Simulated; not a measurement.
## BiCl3 bilayer (AA) in a perpendicular field

The cell holds 16 atoms: 12 Cl and 4 Bi. Cell: a = 6.961 Å, b = 6.961 Å, c = 27.164 Å, α = 90.0°, β = 90.0°, γ = 120.0°. Regions: layer 1: BiCl3, 8 atoms (6 Cl and 2 Bi); layer 2: BiCl3, 8 atoms (6 Cl and 2 Bi). Vacuum lies along c.

```yaml
method: plane-wave DFT, PBE-D3(BJ), built-in PAW (and 1 further level or step)
program: unnamed code
settings_of_one_run: cutoff 420 eV, 12×12×1 k-mesh, Fermi-Dirac occupations, smearing width 0.02585 eV, 2 layers, stack BiCl3 bilayer (AA), PAW set soft 2
cost: 8 runs, 26 min in all on 4 threads of Arm Neoverse V1, shared host (the runs of this entry)
notes: The program’s warnings: xc potential rough in thin density. Semilocal functionals give gaps that are too small, and excitons are not included. Spin-orbit coupling is left out, which matters for the bands of elements this heavy.
gap_without_field: 3.24 eV
ionisation_energy_upper_face: 7.67 eV
electron_affinity_upper_face: 4.43 eV
equivalent_conductor_thickness_atoms_held: 8.40 Å
```

The induced dipole equals that of a perfect conductor 8.40 Å thick, while the outer atoms lie 9.16 Å apart; an out-of-plane ε follows only once a thickness t is chosen, by 1 − 1/ε = 8.40 Å / t. The gap goes from 3.24 eV to 2.72 eV at 0.35 V/Å. In a field the lowest empty level of a wide-gap layer can be a state in the vacuum, whose place depends on the cell.

[Logs are printed without paths, hosts, clocks, repeated set-up lines and the standing remarks that a program may print on its own settings, such as how far it seeks lower states.]

[Hosts, paths, dates, database ids (printed as entryN), source tags and the programs' standing remarks are cut or masked in the printed files.]

[Maps of the electrostatic potential energy from the program leave out the sawtooth potential of an applied field or a dipole correction, so their vacuum need not be flat; planar profiles and work functions include it.]
